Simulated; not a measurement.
The compound is TiS2 (1H sheet).

The cell holds 3 atoms: 1 Ti and 2 S. Cell: a = 3.342 Å, b = 3.342 Å, c = 30.002 Å, α = 90.0°, β = 90.0°, γ = 120.0°. Vacuum lies along c.

```xyz
3
Lattice="-2.8943 1.6710 0.0000 0.0000 -3.3421 0.0000 0.0000 0.0000 30.0017" Properties=species:S:1:pos:R:3
Ti    0.0000    0.0000    9.3954
S    -0.9648   -1.6710   10.9035
S    -0.9648   -1.6710    7.8874
```

The structure was relaxed with PBE. The structure was generated from a model, not taken from a measurement. The runs that relaxed it are not among those shown. The program's search for lower electronic states was switched off, so nothing shows that the state found is the lowest. PAW set soft_2, made with PBE.

A constrained-RPA run (non-magnetic PBE; Ti d, bands c1 to c5, 6×6×1 mesh, medium accuracy) builds 5 functions on bands 3.7 eV wide, with 0.0 electrons in the window. The bare on-site interaction is 12.5 eV and the bare J 0.40 eV.

**Question.** Estimate U, U′ and J.

On the Ti d shell, U = 2.45 eV (20 % of the bare value), U′ = 1.88 eV, J = 0.27 eV.

The parent state is non-magnetic and the interaction static (zero frequency); U depends on the window and the orbitals, so it belongs to this model alone.

Run time: 2.3 min on 4 threads of Arm Neoverse V1, shared host (SCF and constrained RPA, PBE, TiS2, 3 atoms, k-mesh 12×12×1, cutoff 420 eV, screening k-mesh 6×6×1).

[Paths, hosts, dates, memory and timing lines, banners, echoed tables and standing remarks are left out of the program output.]

[Logs are printed without paths, hosts, clocks, repeated set-up lines and the standing remarks that a program may print on its own settings, such as how far it seeks lower states.]

[Runs of the session that timed out or met a known fault of the program may be left out.]

[Hosts, paths, dates, database ids (printed as entryN), source tags and the programs' standing remarks are cut or masked in the printed files.]
